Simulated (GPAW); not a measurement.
# Screening of a field by bismuthene monolayer, part 2 of 2

How does bismuthene monolayer screen a perpendicular field?

GPAW 26.7.0; GPAW, PAW setups; layer in a repeated cell with vacuum, relaxation of atoms and in-plane cell (the session's first sound run).

So far. Step 8 (Field on): The dipole is now 0.0428 e Å, against -2.9e-4 in the run without a field.

## Step 9: Field on

Level of this step: GPAW, PAW setups; slab in vacuum (GPAW).

run.py

```python
import json
import numpy as np
from ase import Atoms
from gpaw import GPAW, PW
from gpaw.external import ConstantElectricField

slab = Atoms(
    ['Bi', 'Bi'],
    positions=[
        [2.16664, 1.25091, 8.00000],
        [-0.00000, 2.50182, 9.72956]],
    cell=[[4.33328, -0.0, 0.0], [-2.16664, 3.75273, 0.0], [0.0, 0.0, 17.7296]],
    pbc=[True, True, False])

slab.calc = GPAW(mode=PW(400), xc='PBE', kpts={'size': (9, 9, 1), 'gamma': True},
                 occupations={'name': 'fermi-dirac', 'width': 0.05}, nbands='160%',
                 convergence={'density': 1e-05}, maxiter=200,
                 poissonsolver={'dipolelayer': 'xy'},
                 external=ConstantElectricField(0.2, [0, 0, 1]),
                 symmetry={'tolerance': 1e-3}, txt='slab.txt')
result = {}
energy = slab.get_potential_energy()
fermi = slab.calc.get_fermi_level()
v = slab.calc.get_electrostatic_potential().mean((0, 1)) - fermi
n = slab.calc.get_pseudo_density().mean((0, 1))
L = slab.cell[2, 2]
z = np.arange(len(v)) * L / len(v)
low, high = slab.positions[:, 2].min(), slab.positions[:, 2].max()
below, above = np.interp([low - 5.8, high + 5.8], z, v)
slopes = [np.interp(x, z, np.gradient(v, z)) for x in (low - 5.8, high + 5.8)]
eps = np.array([[slab.calc.get_eigenvalues(k, s) for k in range(len(slab.calc.get_ibz_k_points()))]
                for s in range(slab.calc.get_number_of_spins())]) - fermi
top, bottom = eps[eps < 0].max(), eps[eps > 0].min()
dipole = slab.get_dipole_moment()[2]
print(f'energy {energy:.4f} eV, Fermi level {fermi:.4f} eV, dipole {dipole:.5f} e A')
print(f'potential 5.8 A off the faces, from the Fermi level: lower {below:.4f} eV, upper {above:.4f} eV')
print(f'slope of the potential there: lower {slopes[0]:.5f}, upper {slopes[1]:.5f} eV/A')
print(f'nearest levels on the mesh: {top:.4f} and {bottom:.4f} eV')
print('magnetic moment', round(slab.get_magnetic_moment(), 3))
result.update(energy=energy, fermi=fermi, dipole=dipole, below=below, above=above, slopes=slopes, edges=[top, bottom],
              z=z.tolist(), v=v.tolist(), n=n.tolist(), positions=slab.positions.tolist(),
              forces=slab.get_forces(apply_constraint=False).tolist(), moments=slab.get_magnetic_moments().tolist())
json.dump(result, open('result.json', 'w'))
```

Command:

```
$ OMP_NUM_THREADS=1 OPENBLAS_NUM_THREADS=1 python run.py
```

The program printed:

```text
energy -9.0635 eV, Fermi level -1.4038 eV, dipole 0.08557 e A
potential 5.8 A off the faces, from the Fermi level: lower 4.3578 eV, upper 3.4054 eV
slope of the potential there: lower -0.00015, upper 0.00003 eV/A
nearest levels on the mesh: -0.3226 and 0.2870 eV
magnetic moment 0.0
```

It took 62 s on 1 thread of Arm Neoverse V1, shared host; peak memory 0.31 GiB.

The dipole is now 0.0856 e Å, against -2.9e-4 in the run without a field.

## Step 10: Field on

run.py, as its differences from that of step 9:

```diff
@@ -18,3 +18,3 @@
                  poissonsolver={'dipolelayer': 'xy'},
-                 external=ConstantElectricField(0.2, [0, 0, 1]),
+                 external=ConstantElectricField(0.3, [0, 0, 1]),
                  symmetry={'tolerance': 1e-3}, txt='slab.txt')
```

The program printed:

```text
energy -9.0742 eV, Fermi level -1.4090 eV, dipole 0.12849 e A
potential 5.8 A off the faces, from the Fermi level: lower 4.6042 eV, upper 3.1741 eV
slope of the potential there: lower -0.00021, upper 0.00002 eV/A
nearest levels on the mesh: -0.3224 and 0.2869 eV
magnetic moment 0.0
```

It took 67 s on 1 thread; peak memory 0.31 GiB.

Electrostatic potential energy of an electron (without an applied field's), less the Fermi level, planar mean against z:

| z (Å) | electrostatic potential energy of an electron (without an applied field's), less the Fermi level, planar mean (eV) |
| --- | --- |
| 0 | 3.89 |
| 1 | 4.60 |
| 2 | 4.60 |
| 3 | 4.60 |
| 4 | 4.60 |
| 5 | 4.57 |
| 6 | 4.31 |
| 7 | 1.38 |
| 8 | -12.9 |
| 9 | -4.69 |
| 10 | -10.7 |
| 11 | 1.76 |
| 12 | 3.07 |
| 13 | 3.17 |
| 14 | 3.17 |
| 15 | 3.17 |
| 16 | 3.17 |
| 17 | 3.17 |

The dipole is now 0.128 e Å, against -2.9e-4 in the run without a field.

## Step 11: The series

The members are put on one axis.

This step: induced dipole against applied field (GPAW 26.7.0).

Table of dipole along the normal by field:

| field (V/Å) | dipole along the normal (e·Å) |
| --- | --- |
| -0.200 | -0.0856 |
| -0.100 | -0.0428 |
| -0.050 | -0.0214 |
| 0.000 | -2.9e-4 |
| 0.050 | 0.0214 |
| 0.100 | 0.0428 |
| 0.200 | 0.0856 |
| 0.300 | 0.128 |

## Step 12: A changed run

One more run, with changed settings.

This step: GPAW, PAW setups; slab in vacuum (GPAW 26.7.0).

run.py, as its differences from that of step 10:

```diff
@@ -4,3 +4,2 @@
 from gpaw import GPAW, PW
-from gpaw.external import ConstantElectricField
 
@@ -12,3 +11,3 @@
     cell=[[4.33328, -0.0, 0.0], [-2.16664, 3.75273, 0.0], [0.0, 0.0, 17.7296]],
-    pbc=[True, True, False])
+    pbc=[True, True, True])
 
@@ -16,5 +15,4 @@
                  occupations={'name': 'fermi-dirac', 'width': 0.05}, nbands='160%',
-                 convergence={'density': 1e-05}, maxiter=200,
+                 convergence={'density': 1e-05}, maxiter=75,
                  poissonsolver={'dipolelayer': 'xy'},
-                 external=ConstantElectricField(0.3, [0, 0, 1]),
                  symmetry={'tolerance': 1e-3}, txt='slab.txt')
```

The program printed:

```text
AssertionError
```

Run time: 0.82 s. Hardware: 1 thread; peak memory 0.15 GiB.

The input was rejected at the start.

The fault put into the input: a dipole layer in a cell that repeats along the normal (pbc_z = true).

## Step 13: Outcome

```json
{
  "work function, both faces": "3.88 eV",
  "dipole along the normal": "-2.9e-4 e Å",
  "induced dipole per field": "0.428 e Å per V/Å",
  "out-of-plane polarisability per area, α/(ε0 A)": "4.76 Å"
}
```

The field induces 0.428 e Å per V/Å, a polarisable thickness α/(ε0 A) of 4.76 Å beside 1.73 Å between the outermost nuclei. A perfect conductor would give the distance between its two image planes; a dielectric of thickness t gives t(1 - 1/ε). The induced dipole is linear in the field over this range. The small printed dipole stands for a step of 3.3 meV from the lower to the upper face, and the probes find 3.5 meV; values this small are near the numerical noise of both. The slab is only 1.7 Å thick between its outer nuclei, so the values belong to this film more than to the surface of the bulk metal. The layer's cell and atoms come from the relaxation; spin-orbit coupling and temperature are left out.

[Logs are printed without paths, hosts, clocks, repeated set-up lines and the standing remarks that a program may print on its own settings, such as how far it seeks lower states.]

[Hosts, paths, dates, database ids (printed as entryN), source tags and the programs' standing remarks are cut or masked in the printed files.]
